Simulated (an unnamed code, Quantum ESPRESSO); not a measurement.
# Pt(100), 7 layers: vacuum level and surface dipole, part 2 of 6

Wanted: work functions and the surface dipole of Pt(100), 7 layers at several levels, with their cost.

Quantum ESPRESSO 7.5; plane-wave DFT, PBE, GBRV ultrasoft pseudopotentials; cross-check by the unnamed code with PAW datasets.

So far. Step 2 (Relaxing the ions): The relaxation lowers the energy by 3 meV an atom. On the free atoms the largest force ends at 0.016 eV/Å.

## 3. SCF with pw.x

One self-consistent run gives the Fermi level and the density from which pp.x builds the potential.

Contents of scf.in:

```
&control
  prefix = 'scf'
  outdir = './out'
  pseudo_dir = './pseudo'
  calculation = 'scf'
  tprnfor = .true.
/
&system
  ibrav = 0
  nat = 7
  ntyp = 1
  ecutwfc = 40
  ecutrho = 200
  occupations = 'smearing'
  smearing = 'mv'
  degauss = 0.02
/
&electrons
  conv_thr = 1e-07
  mixing_beta = 0.4
  electron_maxstep = 120
  mixing_mode = 'local-TF'
/
ATOMIC_SPECIES
  Pt  195.0840  pt_pbe_v1.4.uspp.F.UPF
CELL_PARAMETERS angstrom
  2.77185858225127 0.00000000000000 0.00000000000000
  0.00000000000000 2.77185858225127 0.00000000000000
  0.00000000000000 0.00000000000000 27.76000000000000
ATOMIC_POSITIONS crystal
  Pt  0.000000000000 0.000000000000 0.285583907200
  Pt  0.500000000000 0.500000000000 0.356680322900
  Pt  0.000000000000 0.000000000000 0.429394812700
  Pt  0.500000000000 0.500000000000 0.500000000000
  Pt  0.000000000000 0.000000000000 0.570605187300
  Pt  0.500000000000 0.500000000000 0.643319677100
  Pt  0.000000000000 0.000000000000 0.714416092800
K_POINTS automatic
  10 10 1 0 0 0
```

Started as:

```bash
$ OMP_NUM_THREADS=1 mpirun -n 8 pw.x -nk 4 -in scf.in > scf.out
```

What it wrote:

```text
[banner, memory and clock lines left out]
Program PWSCF v.7.5 starts
[citation notice left out]

[...]
Message from routine setup:
[...]
bravais-lattice index     =            0
     lattice parameter (alat)  =       5.2381  a.u.
     unit-cell volume          =    1439.3228 (a.u.)^3
     number of atoms/cell      =            7
     number of atomic types    =            1
     number of electrons       =       112.00
     number of Kohn-Sham states=           67
     kinetic-energy cutoff     =      40.0000  Ry
     charge density cutoff     =     200.0000  Ry
     scf convergence threshold =      1.0E-07
     mixing beta               =       0.4000
     number of iterations used =            8  local-TF  mixing
     Exchange-correlation=  SLA  PW   PBX  PBC
                           (   1   4   3   4   0   0   0)

[...]
PseudoPot. # 1 for Pt read from file:
     ./pseudo/pt_pbe_v1.4.uspp.F.UPF
     Pseudo is Ultrasoft + core correction, Zval = 16.0
     Generated by new atomic code, or converted to UPF format
     Using radial grid of  985 points,  6 beta functions with:
                l(1) =   0
                l(2) =   0
                l(3) =   1
                l(4) =   1
                l(5) =   2
                l(6) =   2
     Q(r) pseudized with  8 coefficients,  rinner =    1.300   1.300   1.300
                                                       1.300   1.300

     atomic species   valence    mass     pseudopotential
     Pt               16.00   195.08400     Pt( 1.00)

     16 Sym. Ops., with inversion, found

[...]
number of k points=    21  Marzari-Vanderbilt smearing, width (Ry)=  0.0200
[...]
Dense  grid:    68897 G-vectors     FFT dimensions: (  24,  24, 240)

     Smooth grid:    49279 G-vectors     FFT dimensions: (  24,  24, 216)

     Initial potential from superposition of free atoms

     starting charge     108.4999, renormalised to     112.0000

     negative rho (up, down):  1.354E+00 0.000E+00
     Starting wfcs are   84 randomized atomic wfcs

     Self-consistent Calculation

     iteration #  1     ecut=    40.00 Ry     beta= 0.40
     Davidson diagonalization with overlap
     ethr =  1.00E-02,  avg # of iterations =  5.9

     negative rho (up, down):  1.273E+00 0.000E+00

     total energy              =   -1475.01869075 Ry
     estimated scf accuracy    <      20.06384248 Ry

     iteration #  2     ecut=    40.00 Ry     beta= 0.40
[...]
negative rho (up, down):  1.235E+00 0.000E+00

[...]
total energy              =   -1474.66991032 Ry
     estimated scf accuracy    <       2.51258660 Ry

     iteration #  3     ecut=    40.00 Ry     beta= 0.40
[...]
negative rho (up, down):  1.231E+00 0.000E+00

[...]
total energy              =   -1474.67363338 Ry
     estimated scf accuracy    <       0.52133605 Ry

     iteration #  4     ecut=    40.00 Ry     beta= 0.40
[...]
negative rho (up, down):  1.244E+00 0.000E+00

[...]
total energy              =   -1474.72864670 Ry
     estimated scf accuracy    <       0.06442685 Ry

     iteration #  5     ecut=    40.00 Ry     beta= 0.40
[...]
negative rho (up, down):  1.265E+00 0.000E+00

[...]
total energy              =   -1474.72983805 Ry
     estimated scf accuracy    <       0.00473161 Ry

     iteration #  6     ecut=    40.00 Ry     beta= 0.40
[...]
negative rho (up, down):  1.278E+00 0.000E+00

[...]
total energy              =   -1474.72982847 Ry
     estimated scf accuracy    <       0.00167967 Ry

[...]
iteration # 11     ecut=    40.00 Ry     beta= 0.40
[...]
negative rho (up, down):  1.263E+00 0.000E+00

[...]
total energy              =   -1474.72872218 Ry
     estimated scf accuracy    <       0.00001427 Ry

     iteration # 12     ecut=    40.00 Ry     beta= 0.40
[...]
negative rho (up, down):  1.262E+00 0.000E+00

[...]
total energy              =   -1474.72870917 Ry
     estimated scf accuracy    <       0.00000521 Ry

     iteration # 13     ecut=    40.00 Ry     beta= 0.40
[...]
negative rho (up, down):  1.262E+00 0.000E+00

[...]
total energy              =   -1474.72870933 Ry
     estimated scf accuracy    <       0.00000041 Ry

     iteration # 14     ecut=    40.00 Ry     beta= 0.40
[...]
negative rho (up, down):  1.262E+00 0.000E+00

[...]
End of self-consistent calculation

          k = 0.0000 0.0000 0.0000 (  6169 PWs)   bands (ev):

   -44.7270 -44.6279 -44.5317 -44.4756 -44.4756 -44.4327 -44.4182 -44.4182
   -44.3736 -44.3736 -44.3533 -44.3341 -44.3341 -44.3190 -44.3190 -43.7771
   -43.7771 -43.7771 -43.7771 -43.6870 -43.6870  -1.6220  -0.8159   0.1581
     1.1817   1.3283   1.8188   1.9347   2.0142   2.2168   2.6290   3.1888
     3.8060   4.2103   4.3989   4.6889   4.6889   5.1862   5.1862   5.4503
     5.7101   5.7770   5.7770   6.1033   6.2780   6.5547   6.5863   6.5863
     6.7699   7.0618   7.3299   7.5052   7.5052   7.5795   7.6653   8.0350
     8.2068   8.2068   8.3351   8.3664   8.6136   8.6136   9.3171  10.0459
    13.2668  13.7601  14.5871

          k = 0.0000 0.1000 0.0000 (  6193 PWs)   bands (ev):

   -44.7181 -44.6303 -44.5448 -44.4898 -44.4702 -44.4578 -44.4260 -44.4147
   -44.3819 -44.3747 -44.3719 -44.3449 -44.3357 -44.3335 -44.3200 -43.8003
   -43.8003 -43.7755 -43.7755 -43.6850 -43.6850  -1.3610  -0.5766   0.3705
     1.3734   1.5140   1.9947   2.1171   2.2028   2.3887   2.7843   3.3036
     3.8813   4.2504   4.5290   4.6538   4.7600   5.0212   5.0420   5.1900
     5.2525   5.6897   6.0521   6.1021   6.2724   6.3406   6.5414   6.6696
     6.6739   6.9397   7.0241   7.1243   7.3543   7.6123   7.6979   7.7499
     7.9217   8.1799   8.1803   8.4274   8.6128   8.8558  10.2672  11.2189
    13.4649  13.9759  14.7671

[...]
the Fermi energy is     8.2605 ev

!    total energy              =   -1474.72870938 Ry
     estimated scf accuracy    <       0.00000006 Ry
     smearing contrib. (-TS)   =      -0.00141757 Ry
     internal energy E=F+TS    =   -1474.72729181 Ry

     The total energy is F=E-TS. E is the sum of the following terms:
     one-electron contribution =  -12841.19529244 Ry
     hartree contribution      =    6464.64176250 Ry
     xc contribution           =    -398.18672389 Ry
     ewald contribution        =    5300.01296202 Ry

     convergence has been achieved in  14 iterations

     negative rho (up, down):  1.262E+00 0.000E+00

     Forces acting on atoms (cartesian axes, Ry/au):

     atom    1 type  1   force =     0.00000000    0.00000000   -0.00001379
     atom    2 type  1   force =     0.00000000    0.00000000    0.00064791
     atom    3 type  1   force =     0.00000000    0.00000000   -0.01676757
     atom    4 type  1   force =     0.00000000    0.00000000    0.00000000
     atom    5 type  1   force =     0.00000000    0.00000000    0.01676757
     atom    6 type  1   force =     0.00000000    0.00000000   -0.00064791
     atom    7 type  1   force =     0.00000000    0.00000000    0.00001379

     Total force =     0.023731     Total SCF correction =     0.000933

[...]
```

The run needed 14 iterations to bring the estimated error under 1e-07 Ry; the largest force on any atom, held or free, is 0.43 eV/Å.

## 4. Electrostatic potential

The vacuum level is read from the electrostatic potential (plot_num = 11), averaged over planes.

Contents of pot.in:

```
&inputpp
  prefix = 'scf'
  outdir = './out'
  filplot = 'pot.dat'
  plot_num = 11
/
```

Started as:

```bash
$ OMP_NUM_THREADS=1 mpirun -n 8 pp.x -in pot.in > pot.out
```

What it wrote:

```text
[banner, memory and clock lines left out]
Program POST-PROC v.7.5 starts

          URL

     ./out/scf.save/

     IMPORTANT: XC functional enforced from input :
     Exchange-correlation= PBE
                           (   1   4   3   4   0   0   0)
     Any further DFT definition will be discarded
     Please, verify this is what you really want

     negative rho (up, down):  1.262E+00 0.000E+00

     Calling punch_plot, plot_num =  11
     Writing data to file  pot.dat
     Message from routine chdens:
     namelist plot not found or invalid, exiting
```

Numbers from this step:

- work function of the upper face: 5.693 eV
- slope of the potential above: 1.58e-4 eV/Å
- upper vacuum line continued to the top atoms, over the Fermi level: 5.693 eV
- work function of the lower face: 5.693 eV
- slope of the potential below: -1.15e-4 eV/Å
- lower vacuum line continued to the bottom atoms, over the Fermi level: 5.693 eV

The potential energy, planar mean oscillates, so the rows of the table below give means over windows of 1.97 Å about each position, cut where the curve ends. Its maxima inside the range that stand out by 2 % of the span (Å: eV): 8.9: -2.12, 10.9: -2.01, 13.0: -2.77, 14.8: -2.77, 16.9: -2.01, 18.9: -2.12. Its minima: 8.0: -20.8, 9.9: -21.2, 11.9: -21.3, 13.9: -21.4, 15.8: -21.3, 17.8: -21.2, 19.8: -20.8.

Electrostatic potential energy of an electron; zero at the Fermi level. Table of potential energy, planar mean by z; means over each step:

| z (Å) | potential energy, planar mean (eV) |
| --- | --- |
| 0.98 | 5.69 |
| 2.96 | 5.69 |
| 4.93 | 5.65 |
| 6.90 | -2.64 |
| 8.87 | -11.9 |
| 10.84 | -11.7 |
| 12.80 | -12.4 |
| 14.78 | -12.4 |
| 16.75 | -11.7 |
| 18.71 | -12.0 |
| 20.69 | -5.02 |
| 22.66 | 5.62 |
| 24.62 | 5.69 |
| 26.60 | 5.69 |

Electrostatic potential energy in the ca plane at fractional y = 0.000, with atoms of Pt within 0.2 Å of it. With pseudopotentials it is smooth inside the atoms' cores, unlike the true potential.

Ten even steps from '0' (-87 eV) to '9' (6 eV), each cell a mean:
```
79999973002799999720038999997200389999999999
89999986335899999853368999998533689999999999
99999998888999999987889999999888899999999999
99999999999999999999999999999999999999999999
99999999889999999998899999999988999999999999
99999997557899999875579999998755799999999999
89999984003799999730048999997300489999999999
79999972001699999610027999996100279999999999
```
Columns run along c (16.0 Å, from fractional 0.32 to 0.89 of the cell; values clipped at the 3rd and 97th percentile), rows up along a (2.8 Å). Atoms in or near the plane, at fractional coordinates: Pt at (0.43, 0.00), Pt at (0.57, 0.00), Pt at (0.71, 0.00).

The vacuum is flat to 0.2 meV/Å, so its level is well defined. Inside the slab the curve depends on the local part of the pseudopotentials; only the vacuum level has a meaning of its own.

## 5. Macroscopic average

A running mean over one period damps the atomic wiggles and leaves the mean of this pseudopotential's potential.

Contents of avg.in:

```
1
pot.dat
1.0
567
3
3.7038632043
```

Started as:

```bash
$ OMP_NUM_THREADS=1 average.x < avg.in > avg.out
```

What it wrote:

```text
[banner, memory and clock lines left out]
Program AVERAGE v.7.5 starts

          URL

     Reading header from file  pot.dat
     Reading data from file  pot.dat
     Output written to file avg.dat

[...]
```

Numbers from this step:

* average.x's running mean inside the slab, on the run's own zero: -3.958 eV
* mean potential by an exact Fourier window inside the slab, on the run's own zero: -3.958 eV

The potential energy (planar mean) oscillates, so the rows of the table below give means over windows of 2.01 Å about each position, cut where the curve ends. Its maxima inside the range that stand out by 2 % of the span (Å: eV): 8.9: -2.12, 10.9: -1.96, 12.9: -2.65, 14.9: -2.65, 16.9: -2.02, 18.9: -2.22. Its minima: 7.9: -20.9, 9.9: -21.2, 11.9: -21.3, 13.9: -21.4, 15.8: -21.3, 17.9: -21.3, 19.8: -20.8.

Electrostatic potential energy of an electron; zero at the Fermi level; window 1.9600 Å. The potential energy by z; means over each step:

| z (Å) | planar mean (eV) | running mean (eV) |
| --- | --- | --- |
| 1.00 | 5.69 | 5.69 |
| 3.01 | 5.69 | 5.69 |
| 5.02 | 5.64 | 5.53 |
| 7.03 | -4.56 | -4.00 |
| 9.04 | -12.2 | -12.0 |
| 11.05 | -11.9 | -11.9 |
| 13.06 | -12.6 | -12.4 |
| 15.07 | -12.6 | -12.4 |
| 17.08 | -11.8 | -11.9 |
| 19.09 | -12.0 | -11.8 |
| 21.10 | 0.290 | -0.917 |
| 23.11 | 5.67 | 5.64 |
| 25.12 | 5.69 | 5.69 |
| 27.13 | 5.69 | 5.69 |

Where the running mean is not flat inside, average.x's window, rounded to the grid, doesn't match the spacings there.

## 6. Valence density

plot_num = 0 writes the valence density.

Contents of rho.in:

```
&inputpp
  prefix = 'scf'
  outdir = './out'
  filplot = 'rho.dat'
  plot_num = 0
/
```

Started as:

```bash
$ OMP_NUM_THREADS=1 mpirun -n 8 pp.x -in rho.in > rho.out
```

What it wrote:

```text
[banner, memory and clock lines left out]
Program POST-PROC v.7.5 starts

          URL

     ./out/scf.save/

     IMPORTANT: XC functional enforced from input :
     Exchange-correlation= PBE
                           (   1   4   3   4   0   0   0)
     Any further DFT definition will be discarded
     Please, verify this is what you really want

     negative rho (up, down):  1.262E+00 0.000E+00

     Calling punch_plot, plot_num =   0
     Writing data to file  rho.dat
     Message from routine chdens:
     namelist plot not found or invalid, exiting
```

This step gave:

* electrons by integration: 112.0 e

The valence density, planar mean oscillates, so the rows of the table below give means over windows of 1 Å about each position, cut where the curve ends. Its maxima inside the range that stand out by 2 % of the span (Å: e/Å³): 7.7: 1.56, 8.1: 1.56, 9.7: 1.58, 10.1: 1.57, 11.7: 1.58, 12.1: 1.59, 13.6: 1.59, 14.1: 1.59, 15.6: 1.59, 16.1: 1.58, 17.7: 1.57, 18.0: 1.58, 19.7: 1.56, 20.0: 1.56. Its minima: 7.9: 1.49, 8.9: 0.430, 9.9: 1.51, 10.9: 0.403, 11.9: 1.50, 13.0: 0.445, 13.9: 1.50, 14.8: 0.445, 15.8: 1.50, 16.9: 0.403, 17.8: 1.51, 18.9: 0.430, 19.9: 1.49.

Mean over planes. Table of valence density, planar mean by z; means over each step:

z (Å), valence density, planar mean (e/Å³) and a bar:
```
        4       0.00 
        5       0.00 
        6       0.02 
        7       0.39 ########
        8       1.43 ##############################
        9       0.68 ##############
       10       1.43 ##############################
       11       0.64 #############
       12       1.44 ##############################
       13       0.70 ###############
       14       1.42 ##############################
       15       0.72 ###############
       16       1.39 #############################
       17       0.67 ##############
       18       1.40 #############################
       19       0.72 ###############
       20       1.36 ############################
       21       0.18 ####
       22       0.01 
       23       0.00 
       24       0.00
```

Valence density in the ca plane at fractional y = 0.000, with atoms of Pt within 0.2 Å of it. It is the smooth field of the valence electrons, not physical close to the nuclei.

Values in units of 1e0 e/Å³, 5 rows by 16 columns, each cell a mean:
```
0.5 0.2 2.2 4.7 0.6 0.2 2.6 4.4 0.5 0.2 2.6 4.4 0.4 0.0 0.0 0.0
0.3 0.3 0.5 1.1 0.3 0.3 0.6 1.1 0.3 0.3 0.6 1.1 0.1 0.0 0.0 0.0
0.3 0.3 0.3 0.4 0.3 0.3 0.3 0.4 0.3 0.3 0.3 0.4 0.1 0.0 0.0 0.0
0.4 0.2 1.0 2.6 0.4 0.2 1.1 2.5 0.3 0.2 1.2 2.4 0.2 0.0 0.0 0.0
0.6 0.2 2.9 3.0 0.7 0.2 3.3 2.7 0.5 0.2 3.2 2.8 0.5 0.0 0.0 0.0
```
Columns run along c (16.0 Å, from fractional 0.32 to 0.89 of the cell), rows up along a (2.8 Å). Atoms in or near the plane, at fractional coordinates: Pt at (0.43, 0.00), Pt at (0.57, 0.00), Pt at (0.71, 0.00).

The density integrates to 112.000 electrons, as the 112 of the input ask.

(Part 2 of 6 ends here.)

[Logs are printed without paths, hosts, clocks, repeated set-up lines and the standing remarks that a program may print on its own settings, such as how far it seeks lower states.]

[Hosts, paths, dates, database ids (printed as entryN), source tags and the programs' standing remarks are cut or masked in the printed files.]

[Maps of the electrostatic potential energy from the unnamed code leave out the sawtooth potential of an applied field or a dipole correction, so their vacuum need not be flat; planar profiles and work functions include it.]
